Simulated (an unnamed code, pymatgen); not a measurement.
# Indexing a powder pattern

A single-phase powder gives the lines below with Cu Kα (mean) X-rays, λ = 1.54184 Å. It contains Ag, Ru and S. Its calculated density is 5.97 g/cm³.

The pattern is calculated, not measured: kinematic powder X-ray diffraction, neutral independent atoms without anomalous dispersion, Lorentz-polarisation factor of an unpolarised beam without monochromator (pymatgen; no thermal factor). Listed are lines of intensity 2 or more between 10° and 45°.

| 2θ (°) | d (Å) | I |
| --- | --- | --- |
| 25.248 | 3.5273 | 40.6 |
| 25.371 | 3.5106 | 10.3 |
| 28.397 | 3.1430 | 99.9 |
| 29.141 | 3.0645 | 4.0 |
| 31.838 | 2.8107 | 100.0 |
| 36.097 | 2.4883 | 3.1 |
| 38.932 | 2.3134 | 4.7 |
| 39.015 | 2.3086 | 24.1 |

**Task.** Index the lines, give the cell and say what the absences tell of the space group.

The lines index on orthorhombic axes, where 1/d² = h²/a² + k²/b² + l²/c². Least squares over the listed lines gives 1/a² = 0.106488, 1/b² = 0.081140 and 1/c² = 0.020093 Å⁻².

| 2θ (°) | 1/d² obs | hkl | 1/d² calc |
| --- | --- | --- | --- |
| 25.248 | 0.08037 | 002 | 0.08037 |
| 25.371 | 0.08114 | 010 | 0.08114 |
| 28.397 | 0.10123 | 011 | 0.10123 |
| 29.141 | 0.10649 | 100 | 0.10649 |
| 31.838 | 0.12658 | 101 | 0.12658 |
| 36.097 | 0.16151 | 012 | 0.16151 |
| 38.932 | 0.18686 | 102 | 0.18686 |
| 39.015 | 0.18763 | 110 | 0.18763 |

Cell: a = 3.0644 Å, b = 3.5106 Å, c = 7.0548 Å; volume 75.9 Å³. The axes may be named in another order, which changes the symbols below.

In the true structure no condition holds for general hkl: the lattice is primitive. The space group sets no further condition on zones or rows. Absences alone leave P222, P2mm, Pm2m, Pmm2 and Pmmm; intensities must choose among them. The listed lines don't settle it: they also obey conditions that the true group lacks (for one, 00l: l=2n), since the lines that break them are weak, overlapped or out of range. Groups such as P222_1, each with conditions of its own, can't be excluded from this list.

The cell's mass is ρV/1.6605 = 273 u, which 1 × AgRuS2 (273.07 u each) matches.

Structure used (AgRuS₂, Pmmm (no. 47)):

| site | atom | x | y | z |
| --- | --- | --- | --- | --- |
| 1h | Ag | 1/2 | 1/2 | 1/2 |
| 1a | Ru | 0 | 0 | 0 |
| 2r | S | 0 | 1/2 | 0.7889 |

The structure is made up (other elements in a known structure type) and was relaxed with DFT (PBE) in that symmetry; it need not be stable.

Wall times of the underlying runs (AgRuS2), all on 4 threads of AMD EPYC 9R45 (Zen 5), shared host:

| program | run | level | atoms | k-mesh | cutoff | wall time |
| --- | --- | --- | --- | --- | --- | --- |
| pymatgen | X-ray powder pattern | – | – | – | – | 0.74 s |
| unnamed code | cell relaxation | PBE | 4 | 8×7×4 | 420 eV | 6.2 s |

[A formula made up here can match a known compound.]
